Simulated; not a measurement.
# Angle-resolved view of ZrS2 on MoS2, part 2 of 3

On which sheet do the band edges of ZrS2 on MoS2 lie?

DFT, PBE, plane-wave PAW, default files, scalar-relativistic (the session's first sound run).

So far, gap on the k-mesh (eV): step 2 (relaxing the atoms) 0.621.

## Step 3: Effective bands (continued)

Regions along c: top from 11.7 to 22.9 Å, bottom from 0.2 to 11.7 Å.

States with weight above 0.08 nearest the zero at K of the zone, within the window kept, -5.7 to 3.7 eV (levels that the program groups as degenerate share a row):

| E (eV) | weight, total | weight, top | weight, bottom |
| --- | --- | --- | --- |
| -1.85 | 0.44 | 0.20 | 0.24 |
| -1.83 | 0.86 | 0.24 | 0.61 |
| -1.51 | 0.93 | 0.00 | 0.93 |
| -0.97 | 0.26 | 0.00 | 0.26 |
| -0.97 | 0.13 | 0.00 | 0.13 |
| -0.71 | 0.37 | 0.01 | 0.36 |
| -0.69 | 0.73 | 0.02 | 0.70 |
| 0.00 | 0.17 | 0.00 | 0.17 |
| 2.00 | 0.50 | 0.50 | 0.00 |
| 2.01 | 0.50 | 0.50 | 0.00 |

States with weight above 0.08 nearest the zero at Γ of the zone, within the window kept, -5.7 to 3.7 eV (levels that the program groups as degenerate share a row):

| E (eV) | weight, total | weight, top | weight, bottom |
| --- | --- | --- | --- |
| -1.83 | 0.29 | 0.00 | 0.28 |
| -1.51 | 0.15 | 0.00 | 0.15 |
| -1.15 | 0.87 | 0.60 | 0.28 |
| -0.97 | 1.48 | 0.01 | 1.47 |
| -0.97 | 0.74 | 0.04 | 0.71 |
| -0.71 | 0.25 | 0.00 | 0.25 |
| -0.69 | 0.55 | 0.06 | 0.48 |
| -0.46 | 1.95 | 1.93 | 0.02 |
| 0.00 | 0.66 | 0.12 | 0.54 |
| 1.23 | 2.00 | 2.00 | 0.00 |

The largest force component on a free atom is 0.112 eV/Å. The relaxation held a dispersion term that this run leaves out, so the two needn't agree; the term doesn't enter the levels.

## Step 4: Unfolding onto the lower sheet

The supercell folds the bands of 4 small cells together. Projecting each state on the small cell's wave vectors undoes that and gives the initial-state part of what angle-resolved photoemission maps, without matrix elements.

Input file input.yaml:

```yaml
crystal:
  lattice:
    - [6.3036713852, 0.0, 0.0]
    - [-3.1518356926, 5.4591395567, 0.0]
    - [0.0, 0.0, 23.1467899919]
  atoms:
    - { symbol: S, position: [0.3345492429, 0.3348791034, 0.6982658861] }
    - { symbol: S, position: [0.6651208966, -0.0003298605, 0.6982658861] }
    - { symbol: S, position: [1.0003298605, 0.6654507571, 0.6982658861] }
    - { symbol: Zr, position: [0.0, 0.0, 0.6360524143] }
    - { symbol: Zr, position: [0.3333333333, 0.6666666667, 0.634329672] }
    - { symbol: Zr, position: [0.6666666667, 0.3333333333, 0.6348044649] }
    - { symbol: S, position: [0.3317987434, 1.0003585116, 0.5720699469] }
    - { symbol: S, position: [0.6685597682, 0.6682012566, 0.5720699469] }
    - { symbol: S, position: [0.9996414884, 0.3314402318, 0.5720699469] }
    - { symbol: S, position: [0.0, 0.0, 0.436467236] }
    - { symbol: S, position: [-9.34181e-05, 0.5015044673, 0.4361259187] }
    - { symbol: S, position: [0.5015978854, 9.34181e-05, 0.4361259187] }
    - { symbol: S, position: [0.4984955327, 0.4984021146, 0.4361259187] }
    - { symbol: Mo, position: [0.3331703967, 0.1657955799, 0.36857611] }
    - { symbol: Mo, position: [0.3333333333, 0.6666666667, 0.3685496731] }
    - { symbol: Mo, position: [0.8342044201, 0.1673748167, 0.36857611] }
    - { symbol: Mo, position: [0.8326251833, 0.6668296033, 0.36857611] }
    - { symbol: S, position: [0.0, 0.0, 0.3008229712] }
    - { symbol: S, position: [-5.04547e-05, 0.5006367116, 0.3008096994] }
    - { symbol: S, position: [0.5006871663, 5.04547e-05, 0.3008096994] }
    - { symbol: S, position: [0.4993632884, 0.4993128337, 0.3008096994] }
kpoints:
  mp_grid: { grid: [6, 6, 1] }
scf:
  occupations: { method: fermi_dirac, width: 0.02 }
  n_extra_bands: 23
hamiltonian:
  xc: pbe
  pseudopotentials: { kind: paw }
output:
  forces: true
  write_potential: true
  volumetric_format: []
  eigenstates:
    kpoints:
      - [-0.33333333, -0.33333333, 0.0]
      - [-0.375, -0.375, 0.0]
      - [-0.41666667, -0.41666667, 0.0]
      - [-0.45833333, -0.45833333, 0.0]
      - [0.5, 0.5, 0.0]
      - [0.45833333, 0.45833333, 0.0]
      # [... 29 more points ...]
      - [-0.25, 0.5, 0.0]
      - [-0.29166667, -0.41666667, 0.0]
    e_range: [-6.0, 4.0]
    unfold:
      supercell_matrix: [[2, 0, 0], [0, 2, 0], [0, 0, 1]]
      layers: { axis: 3, edges: [0.008392, 0.504272, 0.990682] }
efield:
  axis: 3
  dipole_correction: true
```

The run is started by

```sh
dft run input.yaml --threads 4 --pin off --max-ram 14336MiB --backend cpu --events-out ev --progress --plain --runs-dir out
```

Elapsed: 5 min, on 4 threads of Arm Neoverse N1, shared host; peak memory 3.4 GiB.

A(k,E), total over k along the path and E. Zero: valence-band maximum.

Values in eV⁻¹, 12 rows by 16 columns, each cell a mean:
```
2.5 3.0 2.2 1.7 1.9 3.2 4.0 3.9 3.1 2.6 2.2 1.2 1.2 1.8 2.9 2.5
0.6 1.3 2.8 3.2 4.0 3.9 3.3 3.3 3.8 2.9 2.8 3.1 2.9 2.1 1.2 0.6
1.3 1.3 1.0 1.2 0.8 1.1 1.0 1.1 1.1 1.5 1.5 1.3 0.9 1.2 1.0 1.3
1.3 0.6 0.6 0.9 0.9 0.3 0.2 0.2 0.4 0.3 0.2 0.2 0.6 0.4 1.0 1.3
1.1 0.3 0.2 0.2 0.3 0.9 1.1 1.1 0.6 0.2 0.1 0.1 0.2 0.2 0.5 1.1
0.6 1.5 1.4 1.5 1.9 1.2 0.5 0.8 1.5 1.5 0.7 1.7 2.3 1.7 1.2 0.6
1.6 1.3 2.4 2.9 1.7 1.8 3.0 2.6 1.7 2.6 3.8 2.3 1.4 1.8 1.2 1.6
1.3 1.9 1.8 1.5 2.5 2.9 2.7 2.6 3.1 2.6 1.8 2.0 2.5 2.6 2.4 1.3
2.5 2.5 2.7 2.6 3.1 3.5 3.0 3.4 3.1 2.5 3.2 3.1 2.0 1.9 2.7 2.6
3.6 4.5 3.5 3.3 2.8 1.4 1.3 1.1 2.2 3.1 1.7 1.7 2.8 2.5 2.7 3.4
2.6 0.9 1.6 1.6 0.8 1.1 1.0 1.1 0.8 1.0 2.3 2.1 1.7 2.1 2.2 2.8
1.4 2.5 1.9 1.3 1.1 0.3 0.1 0.1 0.7 1.3 1.0 1.0 1.2 1.3 1.8 1.4
```
Columns: k along the path (Å⁻¹) from 0 to 3.14; rows upwards: E (eV) from -5.40 to 3.49.

A(k,E), top over k along the path and E. Zero: valence-band maximum.

Values in eV⁻¹, 12 rows by 16 columns, each cell a mean:
```
0.72 0.79 0.91 1.24 1.26 0.99 0.64 0.89 1.33 1.50 1.19 0.72 0.45 0.62 0.66 0.70
0.28 0.27 0.88 0.94 0.98 1.22 1.68 1.36 0.76 0.35 0.58 0.90 1.08 0.62 0.44 0.30
0.12 0.76 0.40 0.11 0.24 0.95 0.87 0.99 0.94 1.09 1.15 1.11 0.72 1.03 0.45 0.10
1.18 0.57 0.48 0.76 0.84 0.20 0.16 0.12 0.32 0.28 0.18 0.18 0.51 0.36 0.91 1.20
0.12 0.13 0.11 0.09 0.07 0.09 0.10 0.10 0.08 0.08 0.06 0.08 0.11 0.08 0.07 0.11
0.24 0.37 0.25 0.17 0.27 0.30 0.21 0.26 0.32 0.32 0.22 0.60 0.80 0.48 0.28 0.24
1.42 0.91 1.20 1.70 0.91 0.62 0.48 0.54 0.68 0.97 1.06 0.57 0.28 0.90 0.99 1.41
0.25 0.92 1.02 0.29 0.79 0.86 1.23 1.00 0.80 0.89 1.07 1.08 1.45 1.09 1.12 0.25
1.17 1.41 1.62 1.90 1.47 1.20 0.65 0.93 1.35 1.55 1.88 2.01 1.29 1.33 1.24 1.21
1.99 1.89 1.33 0.93 1.13 0.86 1.15 0.95 1.09 1.27 1.09 1.11 1.88 1.45 1.49 1.86
1.25 0.53 0.52 0.66 0.57 0.97 0.94 1.01 0.66 0.24 0.40 0.65 0.46 0.97 1.17 1.35
0.11 0.34 0.21 0.07 0.07 0.06 0.06 0.06 0.09 0.17 0.10 0.05 0.05 0.07 0.10 0.10
```
Columns: k along the path (Å⁻¹) from 0 to 3.14; rows upwards: E (eV) from -5.40 to 3.49.

A(k,E), bottom over k along the path and E. Zero: valence-band maximum.

Ten even steps from '_' (0.02 eV⁻¹) to '@' (6.50 eV⁻¹), each cell a mean:
```
..::::..________..::..__......::::__..::..__________--==--..
::::--==--::..__..::**@@@@@@%%==..::::______..::::::::..::::
______..::--==++++**++--::::==**++==::::----::::::..________
__..::::::::::::--::__________..::--------::::::..::::::..__
::::______......________________________________________::::
____________________________________________________________
____________________________________________________________
____________________________________________________________
::..________________..::::::::..________________________..::
__..::..________::::..________..::______________..::::::..__
______::::::--==::....______......::::....::----::__________
________..::::::................::::::--++--::::::__________
______..::..________::==++++--..__::====::....__::::________
__..::..__..::::::::::..::....------..__........::--::::..__
::..____..::____--==++==::--====----..______________::..::::
....__..::____::::::--======----..__::--..__________..::....
::--==--....::::::::..______..::::..____..::::::::::::==--::
::----------------..____________::--..__________________::::
::::......--==::__________________::==--::::......::::::--::
..______....__________________________::::..........______..
::::__..::__..__________________________..::::::::..____::::
__::====--::::::::..____________::::::::________..::--==::__
```
Columns: k along the path (Å⁻¹) from 0 to 3.14; rows upwards: E (eV) from -5.40 to 3.49.

Peaks of A(k,E) at the labelled points: for each region the eleven nearest the zero at most, each over 6 % of that point's highest, and the highest may be left out; weight and spread sum the levels within three half widths or 0.3 eV, so near peaks share levels. Peaks of the spectral function, the first 40 of 93 rows:

```
point  weight on  E (eV)  A (1/eV)  weight near the peak  rms spread of levels (eV)
    K      total   -3.32     2.927                 1.501                      0.085
    K      total      -3      4.65                 1.885                      0.135
    K      total   -2.82     3.951                 1.742                      0.093
    K      total   -2.32     3.966                 0.943                          0
    K      total   -1.36     4.037                 1.141                      0.039
    K      total   -1.04     1.324                 0.601                      0.171
    K      total   -0.06      4.03                 0.996                          0
    K      total     0.8     4.186                 1.035                      0.003
    K      total    1.72      4.06                 1.028                      0.028
    K      total    2.94      4.13                 1.761                       0.13
    K      total     3.1     3.341                 1.518                      0.087
    K        top   -4.18      3.93                 1.303                       0.11
    K        top   -3.92      1.77                 1.362                      0.162
    K        top    -3.5     3.796                 1.341                      0.102
    K        top   -3.32     2.195                 1.266                      0.089
    K        top   -2.82     2.909                 0.743                      0.036
    K        top   -2.32     0.284                 0.034                          0
    K        top   -1.36     3.745                 1.078                      0.039
    K        top   -1.04     1.181                 0.535                      0.171
    K        top     0.8     4.074                 1.027                      0.003
    K        top    2.74     0.966                 0.289                      0.099
    K        top     3.1     1.974                 0.523                      0.045
    K     bottom   -4.74     4.103                  0.99                          0
    K     bottom   -4.22     3.727                 1.035                      0.045
    K     bottom   -3.68     3.003                 0.979                      0.112
    K     bottom   -3.48     1.428                 0.903                        0.1
    K     bottom      -3     3.846                 0.999                      0.051
    K     bottom   -2.32     3.682                 0.909                          0
    K     bottom   -1.34     0.306                 0.074                       0.11
    K     bottom   -0.06     3.952                 0.994                          0
    K     bottom    1.72     3.986                 1.001                       0.01
    K     bottom    2.94     3.487                 1.001                      0.072
    Γ      total   -2.64     8.614                  2.27                      0.034
    Γ      total   -2.12     4.915                 1.811                      0.131
    Γ      total   -1.84     1.808                 1.275                      0.102
    Γ      total   -1.52     8.295                 1.998                          0
    Γ      total   -1.16     3.107                 0.691                       0.04
    Γ      total       0     3.829                 0.941                          0
    Γ      total    1.22     0.706                 0.146                          0
    Γ      total       2     3.619                  1.24                      0.085
```

The planar mean, electrostatic potential oscillates, so the rows of the table below give means over windows of 1 Å about each position, cut where the curve ends. Its maxima inside the range that stand out by 2 % of the span (Å: eV): 7.7: -6.30, 9.4: -6.34, 11.7: 5.22. Its minima: 7.1: -8.03, 8.5: -18.8, 10.0: -8.04, 14.8: -13.8.

From the valence-band maximum. Planar mean, electrostatic potential against z; means over each step:

```
z (Å)  planar mean, electrostatic potential (eV)
    0                                       5.90
    1                                       5.87
    2                                       5.86
    3                                       5.86
    4                                       5.85
    5                                       5.70
    6                                       2.24
    7                                      -7.15
    8                                      -11.7
    9                                      -12.5
   10                                      -7.26
   11                                       1.55
   12                                       4.44
   13                                      -3.24
   14                                      -8.02
   15                                      -10.9
   16                                      -5.31
   17                                       2.20
   18                                       5.78
   19                                       5.95
   20                                       5.96
   21                                       5.96
   22                                       5.95
   23                                       5.93
```

Regions along c: top from 11.7 to 22.9 Å, bottom from 0.2 to 11.7 Å.

States with weight above 0.08 nearest the zero at Γ of the zone, within the window kept, -5.7 to 3.5 eV (levels that the program groups as degenerate share a row):

```csv
E (eV),"weight, total","weight, top","weight, bottom"
-2.12,0.84,0.18,0.66
-2.07,0.23,0.22,0.01
-1.85,0.10,0.10,0.00
-1.83,0.11,0.11,0.00
-1.51,2.00,0.00,2.00
-1.15,0.65,0.30,0.35
0.00,0.94,0.06,0.88
1.23,0.15,0.15,0.00
2.00,0.39,0.38,0.00
2.01,0.38,0.38,0.00
```

States with weight above 0.08 nearest the zero at M of the zone, within the window kept, -5.7 to 3.5 eV (levels that the program groups as degenerate share a row):

| E (eV) | weight, total | weight, top | weight, bottom |
| --- | --- | --- | --- |
| -1.85 | 0.30 | 0.10 | 0.20 |
| -1.83 | 0.63 | 0.13 | 0.50 |
| -1.15 | 0.12 | 0.10 | 0.02 |
| -0.97 | 0.67 | 0.00 | 0.67 |
| -0.97 | 0.32 | 0.01 | 0.32 |
| -0.71 | 0.33 | 0.00 | 0.33 |
| -0.69 | 0.66 | 0.03 | 0.63 |
| -0.46 | 0.64 | 0.62 | 0.02 |
| 1.23 | 0.62 | 0.62 | 0.00 |
| 2.00 | 0.20 | 0.20 | 0.00 |

The largest force component on a free atom is 0.112 eV/Å. The relaxation held a dispersion term that this run leaves out, so the two needn't agree; the term doesn't enter the levels.

(Continued in part 3 of 3.)

[Logs are printed without paths, hosts, clocks, repeated set-up lines and the standing remarks that a program may print on its own settings, such as how far it seeks lower states.]

[Hosts, paths, dates, database ids (printed as entryN), source tags and the programs' standing remarks are cut or masked in the printed files.]

[Maps of the electrostatic potential energy from the program leave out the sawtooth potential of an applied field or a dipole correction, so their vacuum need not be flat; work functions include it.]
